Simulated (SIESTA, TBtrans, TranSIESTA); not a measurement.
## BN in line between two W chains (relaxed at zero bias, lead layers held): electron transport

Aim: the current through BN in line between two W chains (relaxed at zero bias, lead layers held) as the bias grows, with the potential solved under bias. The current runs along the third cell vector; the first and last atoms are layers of the leads.

Method: PBE, numerical atomic orbitals (SZP), PseudoDojo norm-conserving files converted to PSML; Green functions with half-infinite leads, in the first sound run; inputs show where later runs differ, in SIESTA 5.4.2, TranSIESTA 5.4.2 and TBtrans 5.4.2.

This is a report of a sequence of runs, with most program output left out.

## 1. The structure

The cell holds 14 atoms: 12 W, 1 B and 1 N. Cell: a = 9.000 Å, b = 9.000 Å, c = 29.625 Å, α = 90.0°, β = 90.0°, γ = 90.0°. Regions: left electrode layer, 4 atoms (4 W); scattering region, 6 atoms (4 W, 1 B and 1 N); right electrode layer, 4 atoms (4 W). Vacuum lies along a and b. The structure's axis is c.

## 2. Relaxing the channel

Contact distances set the coupling to the leads, so they are relaxed before any transport step; the lead layers are held so that they stay copies of the electrode cell.

File RELAX.fdf:

```
SystemLabel RELAX
NumberOfAtoms 14
NumberOfSpecies 3
%block ChemicalSpeciesLabel
  1 74 W
  2 5 B
  3 7 N
%endblock ChemicalSpeciesLabel
LatticeConstant 1.0 Ang
%block LatticeVectors
  9.000000 0.000000 0.000000
  0.000000 9.000000 0.000000
  0.000000 0.000000 29.625000
%endblock LatticeVectors
AtomicCoordinatesFormat Ang
%block AtomicCoordinatesAndAtomicSpecies
  4.500000 4.500000 1.125000 1
  4.500000 4.500000 3.375000 1
  4.500000 4.500000 5.625000 1
  4.500000 4.500000 7.875000 1
  4.500000 4.500000 10.125000 1
  4.500000 4.500000 12.375000 1
  4.500000 4.500000 14.246200 2
  4.500000 4.500000 15.526200 3
  4.500000 4.500000 17.250000 1
  4.500000 4.500000 19.500000 1
  4.500000 4.500000 21.750000 1
  4.500000 4.500000 24.000000 1
  4.500000 4.500000 26.250000 1
  4.500000 4.500000 28.500000 1
%endblock AtomicCoordinatesAndAtomicSpecies
XC.Functional GGA
XC.Authors PBE
PAO.BasisSize DZP
PAO.EnergyShift 0.01 Ry
PAO.SplitNorm 0.15
Mesh.Cutoff 300 Ry
ElectronicTemperature 800 K
Spin non-polarized
MaxSCFIterations 100
SCF.MustConverge false
SCF.DM.Tolerance 0.0002
SCF.H.Tolerance 0.002 eV
SCF.Mixer.Method Pulay
SCF.Mixer.Weight 0.1
SCF.Mixer.History 10
WriteMullikenPop 1
%block kgrid.MonkhorstPack
  1 0 0 0.0
  0 1 0 0.0
  0 0 4 0.0
%endblock kgrid.MonkhorstPack
MD.TypeOfRun Broyden
MD.Steps 40
MD.MaxForceTol 0.05 eV/Ang
MD.MaxDispl 0.15 Ang
Geometry.Must.Converge false
WriteForces true
WriteMDXmol true
%block Geometry.Constraints
  atom [1 -- 4]
  atom [11 -- 14]
%endblock Geometry.Constraints
```

On the command line:

```console
OMP_NUM_THREADS=1 mpirun -n 4 siesta RELAX.fdf > relax.out
```

It took 2.9 min on 4 MPI ranks of Arm Neoverse V1, shared host; peak memory 1.2 GiB.

Step by step:

| step | energy less that of the first step (eV) |
| --- | --- |
| 1 | 0.0000 |
| 2 | -0.8529 |
| 3 | -0.8551 |
| 4 | -1.0198 |
| 5 | -1.0241 |
| 6 | -1.0237 |
| 7 | -1.0241 |
| 8 | -1.0165 |
| 9 | -1.0239 |
| 10 | -1.0240 |
| 11 | -1.0238 |

The atoms that moved most (Å):

| atom | dx | dy | dz | length |
| --- | --- | --- | --- | --- |
| W6 | 0.000 | 0.000 | -0.133 | 0.133 |
| W9 | 0.000 | 0.000 | 0.132 | 0.132 |
| W5 | 0.000 | 0.000 | 0.040 | 0.040 |
| W10 | 0.000 | 0.000 | -0.018 | 0.018 |

Final coordinates:

```xyz
14
Lattice="9.0000 0.0000 0.0000 0.0000 9.0000 0.0000 0.0000 0.0000 29.6250" Properties=species:S:1:pos:R:3
W     4.5000    4.5000    1.1250
W     4.5000    4.5000    3.3750
W     4.5000    4.5000    5.6250
W     4.5000    4.5000    7.8750
W     4.5000    4.5000   10.1652
W     4.5000    4.5000   12.2422
B     4.5000    4.5000   14.2506
N     4.5000    4.5000   15.5281
W     4.5000    4.5000   17.3819
W     4.5000    4.5000   19.4825
W     4.5000    4.5000   21.7500
W     4.5000    4.5000   24.0000
W     4.5000    4.5000   26.2500
W     4.5000    4.5000   28.5000
```

Numbers from this step:

| Quantity | Value |
| --- | --- |
| free energy | -25040.5564 eV |
| Fermi energy | -3.600 eV |
| orbitals | 254 |
| largest force component on a free atom | 0.02699 eV/Å |
| geometry steps | 12 |

The path lists 11 of the run's 12 geometries; the energy of the last one is missing from the table. From the first geometry to the last the energy changes by -1.02 eV.

## 3. The electrode

This step: PBE, numerical atomic orbitals (SZP), PseudoDojo norm-conserving files converted to PSML; periodic bulk run (SIESTA 5.4.2).

System of this step: principal layer of the lead. The cell holds 4 atoms: 4 W. Cell: a = 9.000 Å, b = 9.000 Å, c = 9.000 Å, α = 90.0°, β = 90.0°, γ = 90.0°. Vacuum lies along a and b. The structure's axis is c.

First the electrode alone: a periodic run of one principal layer, saved for the self-energies. Its Fermi level is the reference for all that follows.

File ELEC.fdf:

```
SystemLabel ELEC
NumberOfAtoms 4
NumberOfSpecies 3
%block ChemicalSpeciesLabel
  1 74 W
  2 5 B
  3 7 N
%endblock ChemicalSpeciesLabel
LatticeConstant 1.0 Ang
%block LatticeVectors
  9.000000 0.000000 0.000000
  0.000000 9.000000 0.000000
  0.000000 0.000000 9.000000
%endblock LatticeVectors
AtomicCoordinatesFormat Ang
%block AtomicCoordinatesAndAtomicSpecies
  4.500000 4.500000 1.125000 1
  4.500000 4.500000 3.375000 1
  4.500000 4.500000 5.625000 1
  4.500000 4.500000 7.875000 1
%endblock AtomicCoordinatesAndAtomicSpecies
XC.Functional GGA
XC.Authors PBE
PAO.BasisSize SZP
PAO.EnergyShift 0.01 Ry
PAO.SplitNorm 0.15
Mesh.Cutoff 300 Ry
ElectronicTemperature 300 K
Spin non-polarized
MaxSCFIterations 200
SCF.MustConverge true
SCF.DM.Tolerance 0.0001
SCF.H.Tolerance 0.001 eV
SCF.Mixer.Method Pulay
SCF.Mixer.Weight 0.1
SCF.Mixer.History 10
WriteMullikenPop 1
%block kgrid.MonkhorstPack
  1 0 0 0.0
  0 1 0 0.0
  0 0 34 0.0
%endblock kgrid.MonkhorstPack
Diag.ParallelOverK true
TS.HS.Save true
```

On the command line:

```console
OMP_NUM_THREADS=1 mpirun -n 4 siesta ELEC.fdf > main.lead.out
```

The job ended after 3.8 s (4 MPI ranks; peak memory 0.75 GiB).

Numbers from this step:

* free energy: -8224.5976 eV
* Fermi energy: -2.802 eV
* orbitals: 52
* largest coupling past the next principal layer: 0 eV

SIESTA lists orbital radii in bohr. The longest on the lead's atoms, 6.68 bohr, is 3.54 Å, so two such orbitals overlap up to 7.07 Å; the nearest atoms of layers two apart are 11.25 Å apart. The projectors of the pseudopotentials let the Hamiltonian reach a little farther than the overlap.

The open system couples each principal layer to its neighbours alone. The stored Hamiltonian has no element past the next layer.

## 4. The junction at zero bias, case first run

This step: PBE, numerical atomic orbitals (SZP), PseudoDojo norm-conserving files converted to PSML; open system by non-equilibrium Green functions (TranSIESTA 5.4.2).

System of this step: BN in line between two W chains as built, then relaxed. The cell holds 14 atoms: 12 W, 1 B and 1 N. Its edges and angles: a = 9.000 Å, b = 9.000 Å, c = 29.625 Å, α = 90.0°, β = 90.0°, γ = 90.0°. Regions: left electrode layer, 4 atoms (4 W); scattering region, 6 atoms (4 W, 1 B and 1 N); right electrode layer, 4 atoms (4 W). Vacuum lies along a and b. The structure's axis is c.

Now the junction itself. A periodic cycle gives a start, then the density is found from Green functions with open boundaries, summed on a complex contour that starts below the deepest valence shell.

File DEV.fdf:

```
SystemLabel DEV
NumberOfAtoms 14
NumberOfSpecies 3
%block ChemicalSpeciesLabel
  1 74 W
  2 5 B
  3 7 N
%endblock ChemicalSpeciesLabel
LatticeConstant 1.0 Ang
%block LatticeVectors
  9.000000 0.000000 0.000000
  0.000000 9.000000 0.000000
  0.000000 0.000000 29.625000
%endblock LatticeVectors
AtomicCoordinatesFormat Ang
%block AtomicCoordinatesAndAtomicSpecies
  4.500000 4.500000 1.125000 1
  4.500000 4.500000 3.375000 1
  4.500000 4.500000 5.625000 1
  4.500000 4.500000 7.875000 1
  4.500000 4.500000 10.165187 1
  4.500000 4.500000 12.242189 1
  4.500000 4.500000 14.250612 2
  4.500000 4.500000 15.528091 3
  4.500000 4.500000 17.381897 1
  4.500000 4.500000 19.482491 1
  4.500000 4.500000 21.750000 1
  4.500000 4.500000 24.000000 1
  4.500000 4.500000 26.250000 1
  4.500000 4.500000 28.500000 1
%endblock AtomicCoordinatesAndAtomicSpecies
XC.Functional GGA
XC.Authors PBE
PAO.BasisSize SZP
PAO.EnergyShift 0.01 Ry
PAO.SplitNorm 0.15
Mesh.Cutoff 300 Ry
ElectronicTemperature 300 K
Spin non-polarized
MaxSCFIterations 200
SCF.MustConverge true
SCF.DM.Tolerance 0.002
SCF.H.Tolerance 0.03 eV
TS.SCF.DM.Tolerance 0.0001
TS.SCF.H.Tolerance 2.205e-04 Ry
SCF.Mixer.Method Pulay
SCF.Mixer.Weight 0.1
SCF.Mixer.History 10
WriteMullikenPop 1
%block kgrid.MonkhorstPack
  1 0 0 0.0
  0 1 0 0.0
  0 0 6 0.0
%endblock kgrid.MonkhorstPack
%block TS.Elecs
  Left
  Right
%endblock TS.Elecs
%block TS.Elec.Left
  HS ELEC.TSHS
  chemical-potential Left
  semi-inf-direction -A3
  electrode-position 1
  bulk true
  Eta 0.0001 eV
  Out-of-core true
  tbt.Out-of-core false
%endblock TS.Elec.Left
%block TS.Elec.Right
  HS ELEC.TSHS
  chemical-potential Right
  semi-inf-direction +A3
  electrode-position end -1
  bulk true
  Eta 0.0001 eV
  Out-of-core true
  tbt.Out-of-core false
%endblock TS.Elec.Right
%block TS.ChemPots
  Left
  Right
%endblock TS.ChemPots
%block TS.ChemPot.Left
  mu V/2
  contour.eq
    begin
      C-Left
      T-Left
    end
%endblock TS.ChemPot.Left
%block TS.Contour.C-Left
  part circle
  from -100.0 eV + V/2 to -10 kT + V/2
  points 40
  method g-legendre
%endblock TS.Contour.C-Left
%block TS.Contour.T-Left
  part tail
  from prev to inf
  points 10
  method g-fermi
%endblock TS.Contour.T-Left
%block TS.ChemPot.Right
  mu -V/2
  contour.eq
    begin
      C-Right
      T-Right
    end
%endblock TS.ChemPot.Right
%block TS.Contour.C-Right
  part circle
  from -100.0 eV - V/2 to -10 kT - V/2
  points 40
  method g-legendre
%endblock TS.Contour.C-Right
%block TS.Contour.T-Right
  part tail
  from prev to inf
  points 10
  method g-fermi
%endblock TS.Contour.T-Right
TS.Elecs.Neglect.Principal true
TS.Contours.Eq.Pole 2.5 eV
%block TS.Contours.nEq
  neq
%endblock TS.Contours.nEq
%block TS.Contour.nEq.neq
  part line
  from -|V|/2 - 5 kT to |V|/2 + 5 kT
  delta 0.02 eV
  method mid-rule
%endblock TS.Contour.nEq.neq
SaveElectrostaticPotential true
DM.UseSaveDM true
SolutionMethod transiesta
TS.Voltage 0 eV
TS.SCF.dQ.Converge false
TS.Contours.nEq.Eta 0.005 eV
```

On the command line:

```console
OMP_NUM_THREADS=1 mpirun -n 4 siesta DEV.fdf > main.scf0.out
```

Elapsed: 26 s, on 4 MPI ranks; peak memory 1.1 GiB.

Numbers from this step:

* orbitals: 174
* excess charge of the open region: 0.00518 e

The open region is not held to a fixed charge; it ends 0.0052 electron over neutrality, which is small. The largest force on an atom between the electrode layers and over 3 Å from them is 2.9 eV/Å.

## 5. T(E) at 0 V, case first run

This step: PBE, numerical atomic orbitals (SZP), PseudoDojo norm-conserving files converted to PSML; open system by non-equilibrium Green functions (TBtrans 5.4.2).

With the Hamiltonian fixed, the transmission follows on an energy grid along the real axis; no further self-consistency is needed.

File TBT.fdf:

```
TS.Voltage 0 eV
%block TBT.k
  1 0 0 0.0
  0 1 0 0.0
  0 0 1 0.0
%endblock TBT.k
%block TBT.Contour.line
  from -2.0125 eV to 2.0125 eV
  delta 0.025 eV
  method mid-rule
%endblock TBT.Contour.line
TBT.T.Bulk true
TBT.DOS.Gf true
TBT.T.Eig 3
TBT.Elecs.Eta 0.0001 eV
TBT.DOS.A true
TBT.Current.Orb true
%include DEV.fdf
```

On the command line:

```console
OMP_NUM_THREADS=1 mpirun -n 4 tbtrans TBT.fdf > main.tbt0.out
```

The job ended after 1.4 s (4 MPI ranks; peak memory 0.18 GiB).

Numbers from this step:

```
transmission at the Fermi level : 0.5788
open channels of the lead       : 5.998
conductance                     : 0.5791 G₀
thermopower                     : -3.508 μV/K
```

One spin. Table of transmission by energy, zero at the Fermi level:

| energy (eV) | transmission |
| --- | --- |
| -2.000 | 0.556 |
| -1.900 | 0.525 |
| -1.800 | 0.497 |
| -1.700 | 0.475 |
| -1.600 | 0.458 |
| -1.500 | 0.446 |
| -1.400 | 0.437 |
| -1.300 | 0.432 |
| -1.200 | 0.429 |
| -1.100 | 0.429 |
| -1.000 | 0.431 |
| -0.900 | 0.435 |
| -0.800 | 0.441 |
| -0.700 | 0.450 |
| -0.600 | 0.462 |
| -0.500 | 0.475 |
| -0.400 | 0.490 |
| -0.300 | 0.508 |
| -0.200 | 0.529 |
| -0.100 | 0.553 |
| 0.000 | 0.579 |
| 0.100 | 0.608 |
| 0.200 | 0.640 |
| 0.300 | 0.675 |
| 0.400 | 0.714 |
| 0.500 | 0.755 |
| 0.600 | 0.798 |
| 0.700 | 0.844 |
| 0.800 | 0.892 |
| 0.900 | 0.940 |
| 1.000 | 0.988 |
| 1.100 | 1.03 |
| 1.200 | 1.08 |
| 1.300 | 1.11 |
| 1.400 | 1.14 |
| 1.475 | 1.15 |
| 1.500 | 1.15 |
| 1.600 | 1.12 |
| 1.700 | 1.02 |
| 1.800 | 0.676 |
| 1.900 | 0.0545 |
| 2.000 | 0.0555 |

Mulliken DOS an atom, one spin over height of the atomic layer and energy from the Fermi level.

Ten even steps from '_' (0.02 states/eV) to '@' (2.80 states/eV), each cell a mean:
```
....____..::
@@**____==@@
++==____--++
----____----
::--____::::
..::____::::
..::____::..
..::____::..
__::____--__
__::____--__
..--____--..
..--____==::
--==____++==
**++____**##
@@**____==**
__..____..__
__..____....
__..____....
....____....
....____..::
....____..::
::..____::--
```
Columns: height of the atomic layer (Å) from 10.2 to 19.5 (not evenly spaced); rows upwards: energy from the Fermi level (eV) from -2 to 2.

One spin. The open channels of the lead by energy, zero at the Fermi level:

energy (eV), open channels of the lead and a bar from the least value:
```
   -2.000       4.00 ###############
   -1.800       4.00 ###############
   -1.600       4.00 ###############
   -1.400       4.00 ###############
   -1.200       4.00 ###############
   -1.000       4.00 ###############
   -0.800       4.00 ###############
   -0.600       6.00 ##############################
   -0.400       6.00 ##############################
   -0.200       6.00 ##############################
    0.000       6.00 ##############################
    0.200       6.00 ##############################
    0.400       6.00 ##############################
    0.600       6.00 ##############################
    0.800       6.00 ##############################
    1.000       6.00 ##############################
    1.200       6.00 ##############################
    1.400       6.00 ##############################
    1.600       6.00 ##############################
    1.800       5.99 ##############################
    2.000       2.00
```

The density of states, device has structure finer than the step of the table below, so its rows give means over 0.1 eV, whole bins alone (the curve runs from -2 to 2 eV). Peaks (eV: height): -0.60: 9.43, 1.82: 16.2, 1.98: 24.6.

One spin; device region. Density of states, device against energy, zero at the Fermi level; means over each step:

energy (eV), density of states, device (states/eV) and a bar from the least value:
```
     -1.9        3.1 #####
     -1.8        2.7 ####
     -1.7        2.3 ###
     -1.6        2.1 ##
     -1.5        1.9 ##
     -1.4        1.7 #
     -1.3        1.6 #
     -1.2        1.5 #
     -1.1        1.5 
     -1.0        1.4 
     -0.9        1.4 
     -0.8        1.3 
     -0.7        5.0 ###########
     -0.6        9.3 #######################
     -0.5        8.2 ####################
     -0.4        6.5 ###############
     -0.3        5.2 ###########
     -0.2        4.2 ########
     -0.1        3.6 ######
      0.0        3.1 #####
      0.1        2.8 ####
      0.2        2.6 ####
      0.3        2.5 ###
      0.4        2.4 ###
      0.5        2.4 ###
      0.6        2.5 ###
      0.7        2.5 ###
      0.8        2.6 ####
      0.9        2.8 ####
      1.0        3.0 #####
      1.1        3.2 #####
      1.2        3.5 ######
      1.3        3.9 #######
      1.4        4.3 #########
      1.5        5.0 ##########
      1.6        5.9 #############
      1.7        7.6 ##################
      1.8       11.8 ##############################
      1.9        2.1 ##
```

The eigenchannel transmission by energy, zero at the Fermi level:

| energy (eV) | channel 1 | channel 2 | channel 3 |
| --- | --- | --- | --- |
| -2.000 | 0.212 | 0.212 | 0.131 |
| -1.800 | 0.199 | 0.199 | 0.0988 |
| -1.600 | 0.191 | 0.191 | 0.0769 |
| -1.400 | 0.187 | 0.187 | 0.0640 |
| -1.200 | 0.187 | 0.187 | 0.0558 |
| -1.000 | 0.190 | 0.190 | 0.0502 |
| -0.800 | 0.197 | 0.197 | 0.0464 |
| -0.600 | 0.209 | 0.209 | 0.0438 |
| -0.400 | 0.224 | 0.224 | 0.0421 |
| -0.200 | 0.244 | 0.244 | 0.0411 |
| 0.000 | 0.269 | 0.269 | 0.0407 |
| 0.200 | 0.300 | 0.300 | 0.0409 |
| 0.400 | 0.336 | 0.336 | 0.0414 |
| 0.600 | 0.378 | 0.378 | 0.0424 |
| 0.800 | 0.424 | 0.424 | 0.0436 |
| 1.000 | 0.471 | 0.471 | 0.0452 |
| 1.200 | 0.515 | 0.515 | 0.0470 |
| 1.400 | 0.546 | 0.546 | 0.0489 |
| 1.600 | 0.535 | 0.535 | 0.0510 |
| 1.800 | 0.309 | 0.309 | 0.0531 |
| 2.000 | 0.0550 | 4.5e-4 | 8.3e-7 |

The conductance is 0.579 G0. The largest eigenchannels at the Fermi level pass 0.27, 0.27 and 0.041. By hand: With G0 = 2e²/h = 77.48 µS, G = 0.579 × 77.48 µS = 44.9 µS, a resistance of 22.3 kΩ. Mott's formula S = −(π²k²T/3e) d ln T/dE has the factor 7.33 µV/K × eV at 300 K; T(−0.05 eV) = 0.5653 and T(+0.05 eV) = 0.5930 give a slope of 0.479 per eV and S ≈ -3.51 µV/K, against -3.51 from the full integral. The shot noise follows from the channels: F = ΣT(1 − T)/ΣT = 0.432 / 0.579 = 0.75.

## 6. Self-consistent junction under bias, bias -0.3 V

This step: PBE, numerical atomic orbitals (SZP), PseudoDojo norm-conserving files converted to PSML; open system by non-equilibrium Green functions (TranSIESTA 5.4.2).

The lower lead's level is set to -0.15 eV and the upper one's to +0.15 eV. The run starts from the density of the voltage before, since a large jump in bias often fails to converge.

DEV.fdf, as its differences from that of step 4:

```diff
@@ -39,3 +39,3 @@
 Spin non-polarized
-MaxSCFIterations 200
+MaxSCFIterations 120
 SCF.MustConverge true
@@ -44,6 +44,6 @@
 TS.SCF.DM.Tolerance 0.0001
-TS.SCF.H.Tolerance 2.205e-04 Ry
+TS.SCF.H.Tolerance 3.675e-04 Ry
 SCF.Mixer.Method Pulay
 SCF.Mixer.Weight 0.1
-SCF.Mixer.History 10
+SCF.Mixer.History 4
 WriteMullikenPop 1
@@ -136,3 +136,3 @@
 SolutionMethod transiesta
-TS.Voltage 0 eV
+TS.Voltage -0.3 eV
 TS.SCF.dQ.Converge false
```

On the command line:

```console
OMP_NUM_THREADS=1 mpirun -n 4 siesta DEV.fdf > main.scf-0.3.out
```

Wall time 15 s (4 MPI ranks); peak memory 1 GiB.

This step gave:

* excess charge of the open region: 0.00562 e

Electrostatic, mean over the points within 1.5 Å of the atoms' projections. The potential energy less that at 0 V, bias -0.3 V by z:

| z (Å) | potential energy less that at 0 V, bias -0.3 V (eV) |
| --- | --- |
| 0 | -0.150 |
| 1 | -0.147 |
| 2 | -0.145 |
| 3 | -0.142 |
| 4 | -0.140 |
| 5 | -0.138 |
| 6 | -0.138 |
| 7 | -0.141 |
| 8 | -0.149 |
| 9 | -0.153 |
| 10 | -0.144 |
| 11 | -0.112 |
| 12 | -0.151 |
| 13 | -0.113 |
| 14 | -0.0283 |
| 15 | 0.0248 |
| 16 | 0.0396 |
| 17 | 0.138 |
| 18 | 0.145 |
| 19 | 0.127 |
| 20 | 0.142 |
| 21 | 0.151 |
| 22 | 0.148 |
| 23 | 0.141 |
| 24 | 0.140 |
| 25 | 0.140 |
| 26 | 0.142 |
| 27 | 0.144 |
| 28 | 0.147 |
| 29 | 0.149 |

The open region is not held to a fixed charge; it ends 0.0056 electron over neutrality, which is small.

[end of part 1 of 2]

[Logs are printed without paths, hosts, clocks, repeated set-up lines and the standing remarks that a program may print on its own settings, such as how far it seeks lower states.]

[Hosts, paths, dates, database ids (printed as entryN), source tags and the programs' standing remarks are cut or masked in the printed files.]
